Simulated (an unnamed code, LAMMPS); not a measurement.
# Glassy 76SiO2-24K2O (mol %) (114 atoms): a short ab initio trajectory, part 3 of 3

How do the atoms of glassy 76SiO2-24K2O (mol %) (114 atoms) move, and what local order do they keep?

unnamed code; Kohn-Sham DFT, PBE, PAW (set soft_2), plane waves.

The cell: 29 Si, 18 K and 67 O. The quench rate of 25 K/ps is orders of magnitude faster than experiment. The network of bonds at the start is that of the classical potential that made the cell. Only the Γ point is sampled, in a cell whose shortest periodic width is 12 Å.

So far, density (g/cm³): step 4 (local order late in the run) 2.35.

### Step 5. Single point at the last frame

The last frame is solved once more, with the analyses that the dynamics left out.

Contents of input.yaml:

```yaml
crystal:
  lattice:
    - [12.22663, 0.0, 0.0]
    - [0.0, 12.22663, 0.0]
    - [0.0, 0.0, 12.22663]
  atoms:
    - { symbol: Si, position: [0.78422, 0.00348, 0.79641] }
    - { symbol: Si, position: [0.2422, 0.93776, 0.48002] }
    - { symbol: Si, position: [0.33001, 0.00745, 0.2492] }
    - { symbol: Si, position: [0.24441, 0.57289, 0.87776] }
    - { symbol: Si, position: [0.88787, 0.89013, 0.99448] }
    - { symbol: Si, position: [0.72946, 0.23742, 0.76162] }
    - { symbol: Si, position: [0.86158, 0.43543, 0.99728] }
    - { symbol: Si, position: [0.13347, 0.40385, 0.3173] }
    - { symbol: Si, position: [0.07056, 0.26041, 0.50208] }
    - { symbol: Si, position: [0.01833, 0.03278, 0.38974] }
    - { symbol: Si, position: [0.59218, 0.25377, 0.5634] }
    - { symbol: Si, position: [0.65902, 0.92905, 0.1135] }
    - { symbol: Si, position: [0.1485, 0.08756, 0.66782] }
    - { symbol: Si, position: [0.0435, 0.57201, 0.72759] }
    - { symbol: Si, position: [0.54823, 0.89933, 0.88859] }
    - { symbol: Si, position: [0.89552, 0.66297, 0.9166] }
    - { symbol: Si, position: [0.66567, 0.52129, 0.2956] }
    - { symbol: Si, position: [0.71429, 0.2847, 0.35414] }
    - { symbol: Si, position: [0.65039, 0.35561, 0.97389] }
    - { symbol: Si, position: [0.17964, 0.19303, 0.17067] }
    - { symbol: Si, position: [0.89048, 0.38709, 0.6181] }
    - { symbol: Si, position: [0.74785, 0.57059, 0.52858] }
    - { symbol: Si, position: [0.96435, 0.07915, 0.13818] }
    - { symbol: Si, position: [0.54635, 0.49538, 0.64284] }
    - { symbol: Si, position: [0.953, 0.71505, 0.52872] }
    - { symbol: Si, position: [0.7144, 0.16408, 0.14021] }
    - { symbol: Si, position: [0.44969, 0.43043, 0.85008] }
    - { symbol: Si, position: [0.92705, 0.96352, 0.59209] }
    - { symbol: Si, position: [0.89277, 0.41516, 0.25187] }
    - { symbol: K, position: [0.47969, 0.76598, 0.28433] }
    - { symbol: K, position: [0.57576, 0.03111, 0.38607] }
    - { symbol: K, position: [0.36291, 0.78525, 0.01301] }
    - { symbol: K, position: [0.33757, 0.42542, 0.10319] }
    - { symbol: K, position: [0.07475, 0.58292, 0.13374] }
    - { symbol: K, position: [0.43052, 0.26109, 0.3352] }
    - { symbol: K, position: [0.3831, 0.74341, 0.70245] }
    - { symbol: K, position: [0.81737, 0.75765, 0.27782] }
    - { symbol: K, position: [0.42356, 0.09151, 0.71184] }
    - { symbol: K, position: [0.0817, 0.83154, 0.76757] }
    - { symbol: K, position: [0.24519, 0.59387, 0.50824] }
    - { symbol: K, position: [0.16626, 0.77334, 0.30199] }
    - { symbol: K, position: [0.32376, 0.34762, 0.6201] }
    - { symbol: K, position: [0.09958, 0.32144, 0.92126] }
    - { symbol: K, position: [0.45253, 0.15567, 0.01373] }
    - { symbol: K, position: [0.7041, 0.76404, 0.71295] }
    - { symbol: K, position: [0.21041, 0.03222, 0.98243] }
    - { symbol: K, position: [0.59866, 0.63068, 0.98098] }
    - { symbol: O, position: [0.55143, 0.46892, 0.77092] }
    - { symbol: O, position: [0.97524, 0.01879, 0.26114] }
    - { symbol: O, position: [0.67932, 0.1823, 0.27261] }
    - { symbol: O, position: [0.77882, 0.69572, 0.88781] }
    - { symbol: O, position: [0.16518, 0.5318, 0.76085] }
    - { symbol: O, position: [0.05069, 0.6474, 0.60999] }
    - { symbol: O, position: [0.14074, 0.21745, 0.60999] }
    - { symbol: O, position: [0.14702, 0.35802, 0.44856] }
    - { symbol: O, position: [0.44728, 0.97607, 0.88856] }
    - { symbol: O, position: [0.57534, 0.38301, 0.57382] }
    - { symbol: O, position: [0.64076, 0.06159, 0.09152] }
    - { symbol: O, position: [0.97905, 0.63964, 0.82045] }
    - { symbol: O, position: [0.95747, 0.83668, 0.59796] }
    - { symbol: O, position: [0.21502, 0.08341, 0.23291] }
    - { symbol: O, position: [0.21255, 0.51081, 0.30562] }
    - { symbol: O, position: [0.94844, 0.287, 0.54707] }
    - { symbol: O, position: [0.39906, 0.31411, 0.81477] }
    - { symbol: O, position: [0.79743, 0.50912, 0.26507] }
    - { symbol: O, position: [0.11315, 0.94519, 0.41998] }
    - { symbol: O, position: [0.72746, 0.45628, 0.99908] }
    - { symbol: O, position: [0.91062, 0.00147, 0.46631] }
    - { symbol: O, position: [0.2392, 0.69847, 0.86425] }
    - { symbol: O, position: [0.65911, 0.5727, 0.62858] }
    - { symbol: O, position: [0.2653, 0.22227, 0.07368] }
    - { symbol: O, position: [0.82798, 0.66979, 0.5609] }
    - { symbol: O, position: [0.48235, 0.18771, 0.53063] }
    - { symbol: O, position: [0.19059, 0.0942, 0.78917] }
    - { symbol: O, position: [0.81297, 0.13627, 0.80742] }
    - { symbol: O, position: [0.52461, 0.4, 0.96918] }
    - { symbol: O, position: [0.67346, 0.28535, 0.86689] }
    - { symbol: O, position: [0.80023, 0.33299, 0.69958] }
    [... 30 atom lines left out ...]
    - { symbol: O, position: [0.57297, 0.87525, 0.02876] }
    - { symbol: O, position: [0.26425, 0.81224, 0.52202] }
    - { symbol: O, position: [0.64088, 0.39, 0.32006] }
    - { symbol: O, position: [0.66119, 0.95731, 0.82042] }
    - { symbol: O, position: [0.37129, 0.53125, 0.86389] }
    - { symbol: O, position: [0.58174, 0.58082, 0.21444] }
kpoints:
  mp_grid: { grid: [1, 1, 1] }
hamiltonian:
  xc: pbe
scf:
  occupations: { method: fixed }
output:
  forces: true
  stress: true
  populations: intrinsic
  dos:
    method: { smearing: { sigma: 0.15 } }
    de: 0.1
    projected: { site_lists: { K: [K], O: [O], Si: [Si] } }
  eigenvalues: true
  write_density: true
  write_potential: true
  volumetric_format: npy
```

Launch:

```bash
$ dft run input.yaml --threads 4 --pin off --max-ram 8192MiB --backend cpu --events-out ev --progress --plain --runs-dir out
```

Numbers of over 12 decimals in the logs are rounded to 6 here.

The log of the run:

```text
[...]
Crystal: 114 atoms, lattice volume = 1827.765 Å³
Basis set: ecut = 420 eV, 35729 PW (Γ), exchange–correlation on 180×180×180 points (8 copies of the dense FFT grid, shifted against one another)
Bands: 454, of which v1, the nominal top of the filled ones, is band 340 counted from 1 (339 counted from 0)
Symmetry: 1 space group operations
[...]
k-points: 1
[...]
SCF iter   1: F=—  HF=-84255.450070 eV  |F-HF|=—  |Δ(HF+E_count)|=         —  Δρ=1.80e-3  dr2=8.68e-2  ethr=1.77e-3  ⟨swp⟩=4.0  Hψ=1763  notcnv=0  defer=111
[...]
SCF iter   9: F=-84255.452951 eV  HF=-84255.452951 eV  |F-HF|=1.05e-7  |Δ(HF+E_count)|=   3.19e-7  Δρ=2.14e-6  dr2=9.80e-8  ethr=1.47e-11  ⟨swp⟩=22.0  Hψ=4653  notcnv=0
SCF 1 converged in 9 iterations: F = -84255.452951 eV  dr2 = 9.80e-8
[...]
WARN: The input density's exchange-correlation potential varies sharply where the density is thin. Do not read a vacuum level from v_tot or v_xc, or from such a field of the output density. On a cell that repeats whose density bears no net charge and no dipole along the vacuum's axis use v_es (v_loc + v_h of the components); [...]
SCF converged after 9 iterations
Free energy (F): -84255.452951 eV
[...]
Internal energy: -84255.452951 eV  (E = F + TS)
E sigma→0 (E₀):  -84255.452951 eV
Fermi energy:    3.405279 eV
[...]
--- Forces (eV/Å), atoms counted from 1 ---
  atom   1  Si     0.50825573     0.08720544    -0.97232790
  atom   2  Si    -0.07704827    -1.08632782     0.71016745
  atom   3  Si     0.17279493     0.76237893     1.40813978
  atom   4  Si    -1.92088215    -0.58387186    -1.76402755
  atom   5  Si     2.28507239     0.96256168     0.13616024
  atom   6  Si     2.24072446    -0.67818524    -0.88076590
  atom   7  Si     0.30219209     1.07697961     2.16767295
  atom   8  Si     1.21019003     3.00157806     2.21128534
  atom   9  Si     0.32510233    -1.83907060     0.03955411
  atom  10  Si    -0.57487727     1.02631852    -1.01489305
  atom  11  Si     0.09033820    -2.49017855     0.05925422
  atom  12  Si     0.49490524    -0.86181823     1.83369919
  atom  13  Si    -0.00937004     1.20068067    -1.17882298
  atom  14  Si    -0.12384217    -1.09720764    -2.22956766
[...]
atom 113  O     -0.05688280     1.27050797     0.42497755
  atom 114  O      0.65611652    -0.36454540     0.86196746
  max |Σ_I F_I| component: 4.05e-5 eV/Å
--- Stress (GPa, compression-positive) ---
        1.095084       0.106416      -0.853940
        0.106416       1.664698       0.856900
       -0.853941       0.856901       0.303567
  P = ⅓ Tr σ = 1.0211 GPa (10.211 kbar)
--- Band table (eV) ---
[...]
--- intrinsic populations: 114 sites ---
  site symbol       q [e]
     0     Si      2.3141
     1     Si      2.4112
     2     Si      2.4549
[...]
113      O      7.0356
  spilling = 0.000000 (of n_electrons = 680.000000)
```

It took 41 s on 4 threads of Arm Neoverse V1, shared host; peak memory 2.6 GiB; 2.6 min of CPU time.

The program notes that the exchange-correlation potential is rough where the density is thin.

Read from the output:

| Item | Value |
| --- | --- |
| free energy | -84255.4530 eV |
| free energy per atom | -739.0829 eV/atom |
| SCF cycles | 9 |
| pressure | 1.021 GPa |
| r.m.s. force component | 0.8816 eV/Å |
| longest force | 4.926 eV/Å |
| Fermi energy | 3.405 eV |
| gap (highest filled to lowest empty level) | 3.309 eV |

Neighbours are counted within 2.16 Å (O-Si), 3.48 Å (O-K), the cutoffs taken from the dynamics.

Length of the force by element and coordination:

| element | coordination | atoms | mean length of the force (eV/Å) | spread | least | most |
| --- | --- | --- | --- | --- | --- | --- |
| K | all | 18 | 0.287 | 0.156 | 0.0608 | 0.657 |
| K | 4 | 1 | 0.242 | 0 | 0.242 | 0.242 |
| K | 5 | 4 | 0.211 | 0.0741 | 0.103 | 0.304 |
| K | 6 | 7 | 0.297 | 0.158 | 0.119 | 0.626 |
| K | 7 | 5 | 0.317 | 0.198 | 0.0608 | 0.657 |
| K | 8 | 1 | 0.418 | 0 | 0.418 | 0.418 |
| O | all | 67 | 1.23 | 0.579 | 0.261 | 2.87 |
| O | 2 | 12 | 1.05 | 0.472 | 0.425 | 2.07 |
| O | 3 | 29 | 1.32 | 0.641 | 0.322 | 2.87 |
| O | 4 | 16 | 1.17 | 0.599 | 0.261 | 2.68 |
| O | 5 | 10 | 1.26 | 0.378 | 0.626 | 1.96 |
| Si | all | 29 | 2.02 | 0.884 | 0.670 | 4.93 |

Intrinsic-atomic-orbital charges by element and coordination:

| element | coordination | atoms | mean charge (e) | spread | least | most |
| --- | --- | --- | --- | --- | --- | --- |
| K | all | 18 | 0.867 | 0.0075 | 0.853 | 0.878 |
| K | 4 | 1 | 0.869 | 0 | 0.869 | 0.869 |
| K | 5 | 4 | 0.870 | 0.0069 | 0.858 | 0.875 |
| K | 6 | 7 | 0.866 | 0.0056 | 0.858 | 0.875 |
| K | 7 | 5 | 0.869 | 0.0093 | 0.853 | 0.878 |
| K | 8 | 1 | 0.857 | 0 | 0.857 | 0.857 |
| O | all | 67 | -0.953 | 0.0874 | -1.14 | -0.855 |
| O | 2 | 12 | -0.887 | 0.0376 | -1.01 | -0.855 |
| O | 3 | 29 | -0.922 | 0.0463 | -1.07 | -0.872 |
| O | 4 | 16 | -1.00 | 0.0944 | -1.13 | -0.888 |
| O | 5 | 10 | -1.04 | 0.0978 | -1.14 | -0.909 |
| Si | all | 29 | 1.66 | 0.0616 | 1.54 | 1.75 |

Density of states as counts of states in windows of 1 eV (from the Fermi level), total and the larger projections:

| from (eV) | to (eV) | total | O p | Si p | O s | K p |
| --- | --- | --- | --- | --- | --- | --- |
| -18 | -17 | 1.0 | 0.0 | 0.1 | 0.8 | 0.0 |
| -17 | -16 | 30.7 | 0.7 | 3.8 | 23.7 | 0.3 |
| -16 | -15 | 5.2 | 0.1 | 0.7 | 4.0 | 0.1 |
| -15 | -14 | 0.0 | 0.0 | 0.0 | 0.0 | 0.0 |
| -14 | -13 | 0.1 | 0.0 | 0.0 | 0.0 | 0.1 |
| -13 | -12 | 48.9 | 0.4 | 0.1 | 0.2 | 48.0 |
| -12 | -11 | 56.3 | 0.7 | 0.1 | 0.2 | 55.1 |
| -11 | -10 | 4.9 | 1.4 | 0.1 | 0.1 | 2.7 |
| -10 | -9 | 14.2 | 9.4 | 0.8 | 0.7 | 0.1 |
| -9 | -8 | 16.3 | 11.1 | 1.5 | 0.9 | 0.1 |
| -8 | -7 | 17.5 | 12.6 | 2.5 | 0.6 | 0.0 |
| -7 | -6 | 33.5 | 25.5 | 6.5 | 0.4 | 0.1 |
| -6 | -5 | 21.5 | 16.7 | 3.5 | 0.7 | 0.1 |
| -5 | -4 | 44.7 | 36.8 | 4.1 | 2.3 | 0.1 |
| -4 | -3 | 68.0 | 60.1 | 3.4 | 2.0 | 0.2 |
| -3 | -2 | 83.0 | 76.6 | 2.3 | 1.5 | 0.2 |
| -2 | -1 | 47.0 | 43.7 | 1.2 | 0.6 | 0.2 |
| -1 | 0 | 51.4 | 47.9 | 1.6 | 0.3 | 0.2 |
| 0 | 1 | 2.6 | 2.4 | 0.0 | 0.0 | 0.0 |
| 1 | 3 | 0.0 | 0.0 | 0.0 | 0.0 | 0.0 |
| 3 | 4 | 2.0 | 0.0 | 0.0 | 0.3 | 0.0 |
| 4 | 5 | 8.3 | 0.6 | 0.4 | 0.7 | 0.1 |

With fixed occupations the program's Fermi level is the highest filled level; weight inside the gap is the broadening of levels at its edges.

Between -26 and -18 eV lie 97 more states.

The stored curve holds about 644 of the 680 electrons; the rest, give or take the few that broadening carries across the Fermi level, lie in deeper levels below its range.

The levels nearest the highest filled one (over half full), pooled over k-points and spins:

| level less the highest filled one (eV) | occupation |
| --- | --- |
| -0.289 | 2 |
| -0.235 | 2 |
| -0.214 | 2 |
| -0.121 | 2 |
| -0.0443 | 2 |
| 0 | 2 |
| 3.31 | 0 |
| 4.25 | 0 |
| 4.50 | 0 |
| 4.56 | 0 |
| 4.88 | 0 |
| 5.02 | 0 |

Electrostatic potential energy in the ac plane at fractional y = 0.019, with atoms of Si and K and O within 0.2 Å of it. With pseudopotentials it is smooth inside the atoms' cores, unlike the true potential.

Ten even steps from '0' (-40 eV) to '9' (9 eV), each cell a mean:
```
9999840004899999999999999999999999
9999874347899987899999999999999999
9999998889999964699999999878899999
9999999999999998899999887522589999
9999999999999999999999886100168999
9999999999999888999999987200378999
9998878999998767899999998766789999
4367657899998877899999999985588887
0027767668999988999999999997687664
4468885102899999999999999999975235
8999997214899999999999999999986557
8999998778899999999999999999985468
7788998778899999998778999999961027
1147899888757999974225899999984243
0016899999524899861002799999999860
1147999999867999973125899999999973
4789999987434799998778999999999852
1799999874000489999999999999999610
5899999885001578999999999999999842
7899999998657899999999999999998766
6899999999999999999997788999998644
6899999999999999999973268999998765
3899986678999999999997689999999841
4899851025899999999999999999999963
```
Columns run along a (12.2 Å; values clipped at the 3rd and 97th percentile), rows up along c (12.2 Å). Atoms in or near the plane, at fractional coordinates: Si at (0.78, 0.80), Si at (0.33, 0.25), Si at (0.02, 0.39), K at (0.58, 0.39), K at (0.21, 0.98), O at (0.98, 0.26), O at (0.03, 0.64), O at (0.24, 0.58).

Valence density in the ac plane at fractional y = 0.019, with atoms of Si and K and O within 0.2 Å of it. It is the smooth field of the valence electrons, not physical close to the nuclei.

Ten steps, logarithmic in the rise over the least value, from '0' (0.0 e/Å³) to '9' (6.8 e/Å³), each cell a mean:
```
3211368886310122211000000000011234
1000246764211356532100100001111111
0000012321002467642112222222232110
0000122210001356532124554333332100
0001234321001123211124554322332100
0111234321001333210012333333321000
3332233221012454310000112345532112
7864333322112344210000001356653235
9985335665311121100000001246653347
7764346998520000000000000123333346
3321136897420000000000000001134443
2111123554311000000000000000247764
3333322233333210013442100001369985
3344432224576421146776310000257875
2244431124687521258887410000123443
4333211123565421247876310000001244
7531112223344332223443100000002478
8631123444323555321110000000013699
7421124554324566421001110000012578
4210012333333444311122321100012344
3210001111111222101245643111112334
5421001111000000001357764211112456
7531135543100000001246653111112478
7521368875200000000122321000012468
```
Columns run along a (12.2 Å), rows up along c (12.2 Å). Atoms in or near the plane, at fractional coordinates: Si at (0.78, 0.80), Si at (0.33, 0.25), Si at (0.02, 0.39), K at (0.58, 0.39), K at (0.21, 0.98), O at (0.98, 0.26), O at (0.03, 0.64), O at (0.24, 0.58).

Mean intrinsic-atomic-orbital charges: K +0.87, O -0.95, Si +1.66 e.

Local excerpt of 16 atoms (numbers count through the whole input) about O68, which has 2 bonded neighbours where the commonest count for O is 3; x, y, z are measured from there.

| atom | x | y | z | distance (Å) | bonds | intrinsic-atomic-orbital charge (e) | Fx | Fy | Fz (eV/Å) |
| --- | --- | --- | --- | --- | --- | --- | --- | --- | --- |
| O68 | 0.00 | 0.00 | 0.00 | 0.00 | 2 | -0.89 | -0.16 | 0.38 | -0.80 |
| Si28 | 0.20 | -0.46 | 1.54 | 1.62 | 4 | 1.74 | -1.52 | -0.36 | -0.18 |
| Si10 | 1.32 | 0.38 | -0.94 | 1.66 | 4 | 1.72 | -0.57 | 1.03 | -1.01 |
| O87 | 1.42 | 0.34 | 2.12 | 2.57 | 3 | -0.91 | 1.98 | 1.35 | 1.58 |
| O66 | 2.48 | -0.69 | -0.57 | 2.63 | 3 | -0.91 | 1.19 | 0.12 | 0.09 |
| O49 | 0.79 | 0.21 | -2.51 | 2.64 | 2 | -0.88 | 0.23 | 0.29 | -0.23 |
| O60 | 0.57 | -2.01 | 1.61 | 2.64 | 3 | -0.93 | 0.10 | -2.28 | -0.89 |
| O83 | -1.17 | -0.38 | 2.42 | 2.72 | 3 | -0.90 | -0.56 | 0.58 | 0.91 |
| O107 | 1.75 | 1.98 | -0.76 | 2.75 | 2 | -0.88 | 0.08 | 0.05 | 1.15 |
| Si25 | 0.52 | -3.50 | 0.76 | 3.62 | 4 | 1.62 | 1.34 | -0.01 | 1.57 |
| O63 | 0.46 | 3.49 | 0.99 | 3.66 | 2 | -0.86 | 0.00 | 1.23 | 0.30 |
| Si9 | 1.96 | 3.17 | 0.44 | 3.75 | 4 | 1.70 | 0.33 | -1.84 | 0.04 |
| O96 | 0.89 | -3.56 | -0.76 | 3.75 | 3 | -1.05 | -0.03 | 0.32 | -0.05 |
| O88 | -2.58 | 2.86 | 0.13 | 3.85 | 3 | -0.87 | -0.89 | 0.50 | -0.19 |
| K37 | -1.14 | -2.98 | -2.30 | 3.94 | 5 | 0.88 | -0.07 | 0.00 | -0.07 |
| Si13 | 2.91 | 1.05 | 2.46 | 3.95 | 4 | 1.61 | -0.01 | 1.20 | -1.18 |

The column of bonds counts only the pairs O-Si within 2.16 Å, O-K within 3.48 Å; other neighbours, such as metal atoms beside each other in a compound, aren't counted, and periodic images can show an atom twice.

### Step 6. Summary of results

```yaml
mean_temperature_second_half: 328.6 K
temperature_swing_second_half: 15.75 K
mean_pressure_second_half: 1.807 GPa
slope_of_the_conserved_energy_against_time_by_least_squares: -0.1451 meV/atom/ps
free_energy_per_atom: -739.0829 eV/atom
pressure: 1.021 GPa
r_m_s_force_component: 0.8816 eV/Å
spacing_of_highest_filled_and_lowest_empty_level: 3.309 eV
wall_time_of_the_2_dft_runs: 28 min
```

Over the second half of 117 fs the temperature averages 329 K with swings of 16 K r.m.s. The conserved energy stays within 0.075 meV/atom, peak to peak. The count of bonds goes from 223 in the first frame to 225 in the last, by one set of cutoffs: 5 pairs passed out of them and 7 came within. The run spans 0.12 ps, too short for its means to be equilibrium values. Counting bonds as in the table, 39 % of K atoms have 6, 43 % of O atoms have 3 and all Si atoms have 4 bonded neighbours. 73 % of the oxygens bridge two formers (Si) and 27 % are non-bridging. Between filled and empty levels lie 3.31 eV (at Γ alone); a semilocal functional tends to put such gaps too low. In a disordered cell it changes from sample to sample, and tail or defect levels can set it.

What to keep in mind: The network of bonds at the start is that of the classical potential that made the cell; in DFT 5 of its 223 bonded pairs passed out of the cutoffs and 7 came within them. The pressure of a single frame lacks the kinetic term, about 0.28 GPa here.

[Logs are printed without paths, hosts, clocks, repeated set-up lines and the standing remarks that a program may print on its own settings, such as how far it seeks lower states.]

[Hosts, paths, dates, database ids (printed as entryN), source tags and the programs' standing remarks are cut or masked in the printed files.]
